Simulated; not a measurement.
# Phonons of Zn (P6_3/mmc, 2 atoms in the cell) against volume

Wanted: Grüneisen parameters and pressure coefficients of the modes of Zn (P6_3/mmc, 2 atoms in the cell).

Program: an electronic-structure code. Level of theory: DFT PBEsol, scalar-relativistic, plane waves, PAW; PAW set soft_1. Results are calculated unless marked as measured.

The database entry behind the starting cell differs from later determinations by our own check (about 0.3 % long), so it need not match the best structure at ambient conditions.

**1. Set-up**

It takes space group P6_3/mmc (No. 194, hexagonal). Conventional cell: a = 2.670 Å, b = 2.670 Å, c = 4.966 Å, α = 90.00°, β = 90.00°, γ = 120.00°. Zn has 12 Zn at 2.67 to 2.92 Å nearest.

**2. Relaxation**

The cell and atoms are relaxed, since residual forces and stress would shift the frequencies.

input.yaml reads:

```yaml
crystal:
  lattice:
    - [2.67, 0.0, 0.0]
    - [-1.335, 2.3122878281, 0.0]
    - [0.0, 0.0, 4.966]
  atoms:
    - { symbol: Zn, position: [0.33333333, 0.66666667, 0.25] }
    - { symbol: Zn, position: [0.66666667, 0.33333333, 0.75] }
kpoints:
  mp_grid: { grid: [18, 18, 8] }
hamiltonian:
  xc: pbesol
  pseudopotentials: { kind: paw, paw: { folder: soft_1 }, xc_functional: pbe }
scf:
  occupations: { method: gaussian, width: 0.1 }
output:
  forces: true
  stress: true
  eigenvalues: true
  write_density: true
  write_potential: true
  elf: true
  volumetric_format: npy
relax:
  adjacent_minimum: "off"
  f_tol: 0.005
  max_steps: 80
  cell: { stress_tol: 0.05 }
```

Started as:

```bash
> dft run input.yaml --threads 4 --pin off --max-ram 10240MiB --backend cpu --events-out ev --progress --plain --runs-dir out
```

Numbers of over 12 decimals in the logs are rounded to 6 here.

Output:

```text
Engine: dft, x86_64-unknown-linux-gnu
Pseudopotentials: kind: paw
Pseudopotential: Zn, paw, valence charge 12, recommended cutoff 420 eV (normal), soft_1/Zn.paw
Functional definition: PBEsol
  exchange = pbesol_x
  correlation = pbesol_c
Crystal: 2 atoms, lattice volume = 30.659 Å³
Basis set: ecut = 420 eV, 623 PW (Γ), exchange–correlation on 36×36×72 points (8 copies of the dense FFT grid, shifted against one another)
Bands: 16, of which v1, the nominal top of the filled ones, is band 12 counted from 1 (11 counted from 0)
Symmetry: 24 space group operations
Space group: P63/mmc (ITA 194), of the structure as read, at distance tolerance 3.1e-5 Å
k-points: 185 of 2592
Non-local potential: Zn, projectors of the file, l = 0: 2, l = 1: 2, l = 2: 3, l = 3: 1
PAW form: soft (Blöchl's): semilocal exchange-correlation on the pseudo side does not see the compensation charge
PAW frozen core: Zn, regenerated for the run's functional, and the local potential with it (the file was generated under x = pbe(κ = 0.804, μ = 0.219515), c = pbe(β = 0.066725))
PAW one-centre angular grid: Zn, 590 points (default); XC on 64 Gauss nodes
Initial density: superposition of atomic densities (chi_scale 0.1, normalization cell)
Initial wavefunctions: pseudopotential atomic-orbital guess
Functional: x = pbesol(κ = 0.804, μ = 0.123457), c = pbesol(β = 0.046)
SCF iter   1: F=—  HF=-6562.035072 eV  |F-HF|=—  |Δ(HF+E_count)|=         —  Δρ=6.05e-2  dr2=8.84e-1  ethr=3.10e-3  ⟨swp⟩=6.0  Hψ=17403  notcnv=0
preconditioner: auto → none  [metal: Δε(μ)=0.059 eV  Ē_g=12.253 eV  σ=0.100 eV  W_gap=0.30  n_scr=4 (ndim 8)  ℏωp=32.9 eV  f_vac=0.000  D(μ)=0.52/eV (n_scr^D=2)  sad-step TF]
SCF iter   2: F=—  HF=-6561.819287 eV  |F-HF|=—  |Δ(HF+E_count)|=   2.16e-1  Δρ=2.30e-2  dr2=8.19e-2  ethr=3.10e-3  ⟨swp⟩=2.0  Hψ=7264  notcnv=0  defer=6
SCF iter   3: F=—  HF=-6561.772332 eV  |F-HF|=—  |Δ(HF+E_count)|=   4.70e-2  Δρ=1.01e-2  dr2=2.34e-2  ethr=3.41e-4  ⟨swp⟩=2.0  Hψ=7108  notcnv=0  defer=6
SCF iter   4: F=—  HF=-6561.769985 eV  |F-HF|=—  |Δ(HF+E_count)|=   2.35e-3  Δρ=4.85e-3  dr2=2.17e-3  ethr=9.75e-5  ⟨swp⟩=2.2  Hψ=5212  notcnv=0  defer=6
SCF iter   5: F=—  HF=-6561.770759 eV  |F-HF|=—  |Δ(HF+E_count)|=   7.74e-4  Δρ=6.19e-4  dr2=3.92e-5  ethr=9.06e-6  ⟨swp⟩=2.0  Hψ=5066  notcnv=0  defer=6
SCF iter   6: F=—  HF=-6561.770766 eV  |F-HF|=—  |Δ(HF+E_count)|=   6.46e-6  Δρ=6.92e-5  dr2=5.37e-7  ethr=1.63e-7  ⟨swp⟩=2.0  Hψ=5147  notcnv=0  defer=6
SCF iter   7: F=-6561.770766 eV  HF=-6561.770766 eV  |F-HF|=5.87e-10  |Δ(HF+E_count)|=   6.89e-8  Δρ=3.57e-6  dr2=1.57e-9  ethr=4.17e-10  ⟨swp⟩=10.3  Hψ=23064  notcnv=0
SCF 1 converged in 7 iterations: F = -6561.770766 eV  dr2 = 1.57e-9
  greatest PAW one-centre occupation: 0.981 electrons in one spin orbital (limit 2), on the Zn atom at site 1 (counted from 0), in its partial waves of l = 2
relax step   1: F+E_penalty+E_count = -6561.77076573 eV  Δ(F+E_penalty+E_count) = +0.000e0 eV  max|allowed force component| = 6.476e-17 eV/Å  Δτ_max = 0.0000 Å  P = -5.843 GPa  Ω = 30.659 Å³  (7 SCF iters, dr2 threshold 1.00e-7 eV, accepted)
Crystal: 2 atoms, lattice volume = 28.777 Å³
Basis set: ecut = 420 eV, 563 PW (Γ), exchange–correlation on 36×36×72 points (8 copies of the dense FFT grid, shifted against one another)
Initial density: handed on by an earlier stage of this run
Initial wavefunctions: those handed on with the density
iter 1 solved again at ethr=3.45e-5 eV; its pass at ethr=3.10e-3 eV (dr2=8.29e-3 eV) is discarded
SCF iter   1: F=—  HF=-6561.817490 eV  |F-HF|=—  |Δ(HF+E_count)|=         —  Δρ=6.76e-3  dr2=8.72e-3  ethr=3.45e-5  ⟨swp⟩=1.1  Hψ=19499  notcnv=0
preconditioner: auto → none  [metal: Δε(μ)=0.027 eV  Ē_g=13.352 eV  σ=0.100 eV  W_gap=0.15  n_scr=4 (ndim 8)  ℏωp=33.9 eV  f_vac=0.000  D(μ)=0.48/eV (n_scr^D=2)]
SCF iter   2: F=—  HF=-6561.815924 eV  |F-HF|=—  |Δ(HF+E_count)|=   1.57e-3  Δρ=4.41e-3  dr2=2.26e-3  ethr=3.45e-5  ⟨swp⟩=2.0  Hψ=5816  notcnv=0
SCF iter   3: F=—  HF=-6561.814830 eV  |F-HF|=—  |Δ(HF+E_count)|=   1.09e-3  Δρ=6.90e-4  dr2=8.86e-5  ethr=9.43e-6  ⟨swp⟩=2.0  Hψ=5412  notcnv=0
SCF iter   4: F=—  HF=-6561.814868 eV  |F-HF|=—  |Δ(HF+E_count)|=   3.80e-5  Δρ=2.76e-4  dr2=7.60e-6  ethr=3.69e-7  ⟨swp⟩=2.0  Hψ=5745  notcnv=0
SCF iter   5: F=-6561.814873 eV  HF=-6561.814873 eV  |F-HF|=1.51e-7  |Δ(HF+E_count)|=   5.10e-6  Δρ=3.15e-5  dr2=1.23e-7  ethr=8.33e-10  ⟨swp⟩=8.0  Hψ=25208  notcnv=0
SCF 2 converged in 5 iterations: F = -6561.814873 eV  dr2 = 1.23e-7
relax step   2: F+E_penalty+E_count = -6561.81487285 eV  Δ(F+E_penalty+E_count) = -4.411e-2 eV  max|allowed force component| = 2.498e-16 eV/Å  Δτ_max = 0.0000 Å  P = -1.441 GPa  Ω = 28.777 Å³  energy of the carried Pulay correction = +1.327e-3 eV  (5 SCF iters, dr2 threshold 2.00e-7 eV, accepted)
Crystal: 2 atoms, lattice volume = 28.257 Å³
iter 1 solved again at ethr=3.26e-6 eV; its pass at ethr=3.10e-3 eV (dr2=7.84e-4 eV) is discarded
SCF iter   1: F=—  HF=-6561.817662 eV  |F-HF|=—  |Δ(HF+E_count)|=         —  Δρ=2.12e-3  dr2=8.33e-4  ethr=3.26e-6  ⟨swp⟩=1.4  Hψ=19007  notcnv=0
preconditioner: auto → none  [metal: Δε(μ)=0.030 eV  Ē_g=13.544 eV  σ=0.100 eV  W_gap=0.17  n_scr=4 (ndim 8)  ℏωp=34.2 eV  f_vac=0.000  D(μ)=0.48/eV (n_scr^D=2)]
SCF iter   2: F=—  HF=-6561.817513 eV  |F-HF|=—  |Δ(HF+E_count)|=   1.49e-4  Δρ=1.33e-3  dr2=2.03e-4  ethr=3.26e-6  ⟨swp⟩=2.0  Hψ=5152  notcnv=0
SCF iter   3: F=—  HF=-6561.817415 eV  |F-HF|=—  |Δ(HF+E_count)|=   9.81e-5  Δρ=2.21e-4  dr2=9.49e-6  ethr=8.46e-7  ⟨swp⟩=2.0  Hψ=4890  notcnv=0
SCF iter   4: F=—  HF=-6561.817421 eV  |F-HF|=—  |Δ(HF+E_count)|=   6.17e-6  Δρ=9.26e-5  dr2=8.37e-7  ethr=3.95e-8  ⟨swp⟩=2.0  Hψ=5091  notcnv=0
SCF iter   5: F=-6561.817422 eV  HF=-6561.817422 eV  |F-HF|=2.34e-9  |Δ(HF+E_count)|=   5.97e-7  Δρ=7.90e-6  dr2=7.10e-9  ethr=8.33e-10  ⟨swp⟩=9.9  Hψ=24672  notcnv=0
SCF 3 converged in 5 iterations: F = -6561.817422 eV  dr2 = 7.10e-9
  greatest PAW one-centre occupation: 0.980 electrons in one spin orbital (limit 2), on the Zn atom at site 1 (counted from 0), in its partial waves of l = 2
relax step   3: F+E_penalty+E_count = -6561.81742178 eV  Δ(F+E_penalty+E_count) = -2.549e-3 eV  max|allowed force component| = 1.110e-16 eV/Å  Δτ_max = 0.0000 Å  P = +0.224 GPa  Ω = 28.257 Å³  energy of the carried Pulay correction = +1.722e-3 eV  (5 SCF iters, dr2 threshold 2.00e-7 eV, accepted)
[...]
relax step   4: F+E_penalty+E_count = -6561.81762051 eV  Δ(F+E_penalty+E_count) = -1.987e-4 eV  max|allowed force component| = 2.591e-16 eV/Å  Δτ_max = 0.0000 Å  P = +0.018 GPa  Ω = 28.341 Å³  energy of the carried Pulay correction = +1.660e-3 eV  (4 SCF iters, dr2 threshold 2.00e-7 eV, accepted)
[...]
relax step   5: F+E_penalty+E_count = -6561.81803079 eV  Δ(F+E_penalty+E_count) = -4.103e-4 eV  max|allowed force component| = 3.123e-16 eV/Å  Δτ_max = 0.0000 Å  P = +0.044 GPa  Ω = 28.460 Å³  energy of the carried Pulay correction = +1.579e-3 eV  (4 SCF iters, dr2 threshold 2.00e-7 eV, accepted)
[...]
relax step   6: F+E_penalty+E_count = -6561.81802597 eV  Δ(F+E_penalty+E_count) = +4.816e-6 eV  max|allowed force component| = 2.035e-16 eV/Å  Δτ_max = 0.0000 Å  P = +0.020 GPa  Ω = 28.496 Å³  energy of the carried Pulay correction = +1.554e-3 eV  (4 SCF iters, dr2 threshold 2.04e-8 eV, accepted)
Initial wavefunctions: pseudopotential atomic-orbital guess (no wavefunctions were taken with the density)
iter 1 solved again at ethr=1.06e-7 eV; its pass at ethr=3.10e-3 eV (dr2=2.55e-5 eV) is discarded
SCF iter   1: F=—  HF=-6561.816450 eV  |F-HF|=—  |Δ(HF+E_count)|=         —  Δρ=2.69e-4  dr2=7.27e-6  ethr=1.06e-7  ⟨swp⟩=3.0  Hψ=25648  notcnv=0
preconditioner: auto → none  [metal: Δε(μ)=0.056 eV  Ē_g=13.533 eV  σ=0.100 eV  W_gap=0.31  n_scr=4 (ndim 8)  ℏωp=34.1 eV  f_vac=0.000  D(μ)=0.45/eV (n_scr^D=2)]
SCF iter   2: F=—  HF=-6561.816448 eV  |F-HF|=—  |Δ(HF+E_count)|=   1.40e-6  Δρ=3.33e-4  dr2=1.37e-5  ethr=3.03e-8  ⟨swp⟩=2.0  Hψ=5148  notcnv=0
SCF iter   3: F=—  HF=-6561.816454 eV  |F-HF|=—  |Δ(HF+E_count)|=   5.72e-6  Δρ=2.81e-4  dr2=1.18e-5  ethr=3.03e-8  ⟨swp⟩=2.0  Hψ=5185  notcnv=0
SCF iter   4: F=—  HF=-6561.816448 eV  |F-HF|=—  |Δ(HF+E_count)|=   6.04e-6  Δρ=8.19e-6  dr2=7.67e-9  ethr=3.03e-8  ⟨swp⟩=2.0  Hψ=5094  notcnv=0
SCF iter   5: F=—  HF=-6561.816448 eV  |F-HF|=—  |Δ(HF+E_count)|=   5.37e-7  Δρ=1.32e-6  dr2=1.68e-10  ethr=3.19e-11  ⟨swp⟩=2.7  Hψ=5197  notcnv=0
SCF iter   6: F=-6561.816448 eV  HF=-6561.816448 eV  |F-HF|=9.09e-13  |Δ(HF+E_count)|=  9.09e-13  Δρ=3.36e-8  dr2=1.06e-13  ethr=1.00e-12  ⟨swp⟩=6.3  Hψ=14863  notcnv=0
SCF 7 converged in 6 iterations: F = -6561.816448 eV  dr2 = 1.06e-13
relax step   7: F+E_penalty+E_count = -6561.81644763 eV  Δ(F+E_penalty+E_count) = +1.578e-3 eV  max|allowed force component| = 1.850e-16 eV/Å  Δτ_max = 0.0000 Å  P = +0.014 GPa  Ω = 28.496 Å³  stress off target by 2.13e-2 GPa  SCF on the basis re-selected at this cell (its energy is not comparable with the rows above)  (6 SCF iters)
basis re-selected at this cell: Δ(F+E_penalty+E_count) = +1.578e-3 eV, ΔP = -0.006 GPa vs the last step (what re-selecting the basis moved, of the pressure what is left beyond the Pulay correction that the steps carried, after the strain that the cell walked since its last selection, with what the two solves' SCF thresholds leave and, on support functions, any second-order correction that the steps lacked; it is no m [...]
SCF converged after 6 iterations
Free energy (F): -6561.816448 eV
Harris-Foulkes:  -6561.816448 eV  (|F-HF|=9.09e-13)
Internal energy: -6561.814195 eV  (E = F + TS)
E sigma→0 (E₀):  -6561.815321 eV
Entropy (-TS):   -0.002252 eV (-1.126 meV/atom)
Fermi energy:    11.937124 eV
--- Per-component energies (eV) ---
  E_band       = 112.071389
  E_kinetic    = 296.905041
  E_local      = -3438.932184  (includes V_loc(G=0)·N_el)
  E_nonlocal   = 1634.940269
  E_hartree    = 1277.944920
  E_xc         = -157.046936
  E_vxc        = -104.726327  (∫ρ·V_xc dr)
  E_paw        = -3715.477972  (= ΣΔE_a)
  E_vpaw       = -832.004750  (= ΣTr[D̂ρ^β])
  E_aug_tail   = -0.000506  (compensation charges beyond the density's cutoff)
  E_ewald      = -2461.741539
  E_core_change = 1.594712  (= ΣΔE_core)
  E_smearing   = -0.002252  (= −TS)
  E_closure    = -0.000000  (closes the sum)
  Σ components = -6561.816448   (vs F -6561.816448, Δ=0.00e0)
--- Forces (eV/Å), atoms counted from 1 ---
  atom   1  Zn     0.00000000     0.00000000     0.00000000
  atom   2  Zn     0.00000000    -0.00000000    -0.00000000
  max |Σ_I F_I| component: 5.55e-17 eV/Å
--- Stress (GPa, compression-positive) ---
        0.021266      -0.000000      -0.000000
        0.000000       0.021266       0.000000
       -0.000000       0.000000      -0.000564
  P = ⅓ Tr σ = 0.0140 GPa (0.140 kbar)
--- Band table (eV; the first three rows and the last of 185) ---
  k-point 0: bands = [... 8 lower, 4.4596, 4.6762, 4.6762, 7.7468, 8.6396, 25.2934, 29.0586, 30.3892]
  k-point 1: bands = [... 8 lower, 4.4707, 4.6702, 4.6702, 6.6197, 9.9828, 23.7178, 30.4870, 30.4870]
  k-point 2: bands = [... 8 lower, 4.5006, 4.6522, 4.6522, 5.3916, 11.8781, 21.1945, 30.7731, 30.7731]
  k-point 184: bands = [... 8 lower, 4.6574, 4.6574, 12.8349, 12.8349, 13.6987, 13.6987, 14.3345, 14.3345]
--- Relaxed structure (6 steps of the walk, 6 accepted, 1 SCFs on fresh bases) ---
  F+E_penalty+E_count = -6561.81644763 eV   max|allowed force component| = 1.850e-16 eV/Å   (the final SCF, on the basis selected at the relaxed cell)
  cell:  # Å, volume = 28.4957 Å³
    - [2.591677, 0, 0]
    - [-1.295838, 2.244458, 0]
    - [0, 0, 4.898763]
  atoms:
    - { symbol: Zn, position: [0.333333, 0.666667, 0.25] }
    - { symbol: Zn, position: [0.666667, 0.333333, 0.75] }
```

Wall time 7.7 s (4 threads of AMD EPYC 7B13 (Zen 3), shared host); peak memory 0.47 GiB; 29 s of CPU time.

Step by step:

```
step  energy less that of the first step (eV)  largest force component (eV/Å)  pressure (GPa)  volume (Å³)
   1                                   0.0000                          0.0000           -5.84        30.66
   2                                  -0.0441                          0.0000           -1.44        28.78
   3                                  -0.0467                          0.0000            0.22        28.26
   4                                  -0.0469                          0.0000            0.02        28.34
   5                                  -0.0473                          0.0000            0.04        28.46
   6                                  -0.0473                          0.0000            0.02        28.50
  7*                                  -0.0457                          0.0000            0.01        28.50
```

Relaxation steps marked * repeat the geometry before them on a plane-wave basis chosen anew for their cell, so energy and pressure can jump there.

The run keeps the 24 symmetry operations that it works with, so distortions that break them were not tested.

```
conventional cell, symmetrised  before  after  change
                         a (Å)   2.670  2.592  -2.9 %
                         b (Å)   2.670  2.592  -2.9 %
                         c (Å)   4.966  4.899  -1.4 %
              volume (Å³/atom)   15.33  14.25  -7.1 %
```

The relaxed structure:

```
Zn
1.0
     2.59168    0.00000    0.00000
    -1.29584    2.24446    0.00000
     0.00000    0.00000    4.89876
Zn
2
Direct
  0.33333 0.66667 0.25000
  0.66667 0.33333 0.75000
```

Numbers from this step:

* pressure: 0.01399 GPa
* volume per atom: 14.25 Å³
* gap on the k-mesh: 0 eV

Valence density in the ac plane at fractional y = 0.333, with atoms of Zn within 0.2 Å of it. It is the smooth field of the valence electrons, not physical close to the nuclei.

Ten steps, logarithmic in the rise over the least value, from '_' (0 e/Å³) to '@' (39 e/Å³):
```
__________________________
______________........____
____________..::----::....
..________..::==++++==--..
..______..::--**%%%%##==::
..______..::==##@@@@%%++::
..______..::==##@@@@%%++::
..______....--++####**==::
__________..::--====--::..
____________....::::....__
________________....______
__________________________
__________________________
__________________________
__________________________
__......__________________
............______________
....::::....____________..
..::::::....____________..
....::::....______________
..........________________
__________________________
__________________________
__________________________
__________________________
```
Columns run along a (2.6 Å), rows up along c (4.9 Å). Atoms in or near the plane, at fractional coordinates: Zn at (0.67, 0.75).

ELF in the ac plane at fractional y = 0.333, with atoms of Zn within 0.2 Å of it. It is the smooth field of the valence electrons, not physical close to the nuclei.

Ten even steps from '0' (0.00) to '9' (0.45):
```
5555544333344
4566543333334
4576443211233
4576432000013
4576431000002
4576420000002
4576420000002
4576431000012
4576443100123
4566543332334
5565543333334
5555554433444
5444555555555
5444456666665
4444456788765
4434446789865
4333345799864
4333345799864
4323345799854
4333345799864
4333445799864
4444456788865
4444456777765
5444555666665
5555555444445
```
Columns run along a (2.6 Å), rows up along c (4.9 Å). Atoms in or near the plane, at fractional coordinates: Zn at (0.67, 0.75).

Electrostatic potential energy in the ac plane at fractional y = 0.333, with atoms of Zn within 0.2 Å of it. With pseudopotentials it is smooth inside the atoms' cores, unlike the true potential.

Values in eV, 24 rows by 13 columns, each cell a mean:
```
 12  13  13  13  12  11  10   9   7   7   8  10  11
 11  12  13  12  11   9   4  -4  -9 -10  -6   1   8
  8  11  12  11  10   2 -10 -22 -29 -30 -25 -15  -1
  3  10  11  11   6  -8 -25 -39 -47 -48 -43 -30 -13
 -3   9  10  10   2 -16 -35 -51 -55 -55 -55 -41 -22
 -5   8  10  10   0 -18 -38 -55 -55 -55 -55 -45 -25
 -3   9  10  10   2 -16 -35 -52 -55 -55 -53 -41 -22
  2  10  11  11   6  -8 -25 -39 -49 -50 -43 -30 -14
  8  11  12  11  10   2 -11 -22 -29 -31 -25 -15  -2
 11  12  13  12  11   9   3  -5 -10 -10  -7   0   7
 12  13  13  13  12  11  10   8   6   5   7   9  11
 12  13  13  13  12  12  12  11  11  11  11  12  12
 12  12  12  12  12  12  12  12  12  12  12  12  12
 11  10   9   9  10  11  12  13  13  13  13  12  12
  8   5   3   4   6   9  11  12  13  13  12  12  11
  3  -3  -6  -5   0   6  10  11  12  12  12  11   9
 -3 -10 -14 -12  -6   2   8  11  12  12  11  10   6
 -5 -13 -17 -15  -9   0   7  11  12  12  11  10   5
 -3 -11 -14 -12  -6   2   8  11  12  12  11  10   6
  2  -4  -7  -5  -1   5  10  11  12  12  12  11   8
  8   5   3   3   6   9  11  12  13  13  12  12  10
 11  10   9   9  10  11  12  13  13  13  13  12  12
 12  12  12  12  12  12  12  13  13  13  13  13  12
 13  13  13  13  13  12  12  11  11  11  11  12  12
```
Columns run along a (2.6 Å; values clipped at the 3rd and 97th percentile), rows up along c (4.9 Å). Atoms in or near the plane, at fractional coordinates: Zn at (0.67, 0.75).

In this step the volume went from 15.33 to 14.25 Å³/atom.

**3. Tight relaxation**

Phonons need small forces and stress, so the relaxation is finished with tight tolerances on 18×18×8 k points.

input.yaml, the sections that differ from step 2:

```yaml
crystal:
  lattice:
    - [2.5916768899, 0.0, 0.0]
    - [-1.2958384449, 2.244458025, 0.0]
    - [0.0, 0.0, 4.8987631536]
  atoms:
    - { symbol: Zn, position: [0.3333333333, 0.6666666667, 0.25] }
    - { symbol: Zn, position: [0.6666666667, 0.3333333333, 0.75] }
scf:
  occupations: { method: methfessel_paxton, width: 0.2 }
output:
  forces: true
  stress: true
  eigenvalues: true
relax:
  adjacent_minimum: "off"
  f_tol: 0.001
  max_steps: 60
  cell: { stress_tol: 0.01 }
# kpoints, hamiltonian: as in step 2
```

Output:

```text
[...]
Crystal: 2 atoms, lattice volume = 28.496 Å³
Basis set: ecut = 420 eV, 563 PW (Γ), exchange–correlation on 36×36×72 points (8 copies of the dense FFT grid, shifted against one another)
Bands: 16, of which v1, the nominal top of the filled ones, is band 12 counted from 1 (11 counted from 0)
Symmetry: 24 space group operations
[...]
k-points: 185 of 2592
[...]
k-point 184: bands = [... 8 lower, 4.6463, 4.6463, 12.8344, 12.8344, 13.6933, 13.6933, 14.3329, 14.3329]
--- Relaxed structure (5 steps of the walk, 5 accepted, 1 SCFs on fresh bases) ---
[...]
cell:  # Å, volume = 28.5139 Å³
    - [2.590639, -2.8855967565680247e-11, 0]
    - [-1.295320, 2.243559, 0]
    - [0, 0, 4.905831]
  atoms:
    - { symbol: Zn, position: [0.333333, 0.666667, 0.250000] }
    - { symbol: Zn, position: [0.666667, 0.333333, 0.750000] }
[key lines of the parts left out:]
SCF converged after 5 iterations
Free energy (F): -6561.815484 eV
Fermi energy:    11.917778 eV
P = ⅓ Tr σ = -0.0000 GPa (-0.000 kbar)
```

The job ended after 5.8 s (4 threads; peak memory 0.46 GiB; 21 s of CPU time).

Step by step:

```
step  energy less that of the first step (eV)  largest force component (eV/Å)  pressure (GPa)  volume (Å³)
   1                                   0.0000                          0.0000            0.00        28.50
   2                                   0.0000                          0.0000            0.00        28.50
   3                                   0.0000                          0.0000            0.05        28.50
   4                                   0.0000                          0.0000           -0.03        28.52
   5                                   0.0000                          0.0000            0.00        28.51
  6*                                   0.0000                          0.0000            0.00        28.51
```

Relaxation steps marked * repeat the geometry before them on a plane-wave basis chosen anew for their cell, so energy and pressure can jump there.

Forces are held to the 24 operations that the run works with; a distortion that breaks them can't arise in this run.

```
conventional cell, symmetrised  before  after  change
                         a (Å)   2.592  2.591  -0.0 %
                         b (Å)   2.592  2.591  -0.0 %
                         c (Å)   4.899  4.906  +0.1 %
              volume (Å³/atom)   14.25  14.26  +0.1 %
```

The relaxed structure:

```
Zn
1.0
     2.59064    0.00000    0.00000
    -1.29532    2.24356    0.00000
     0.00000    0.00000    4.90583
Zn
2
Direct
  0.33333 0.66667 0.25000
  0.66667 0.33333 0.75000
```

Numbers from this step:

- pressure: -4.38e-5 GPa
- volume per atom: 14.26 Å³

The forces vanish by symmetry and the pressure is 0.000 GPa, within the tolerances set. The cell now holds 14.26 Å³/atom.

(Continued in part 2 of 3.)

[Logs are printed without paths, hosts, clocks, repeated set-up lines and the standing remarks that a program may print on its own settings, such as how far it seeks lower states.]

[Hosts, paths, dates, database ids (printed as entryN), source tags and the programs' standing remarks are cut or masked in the printed files.]
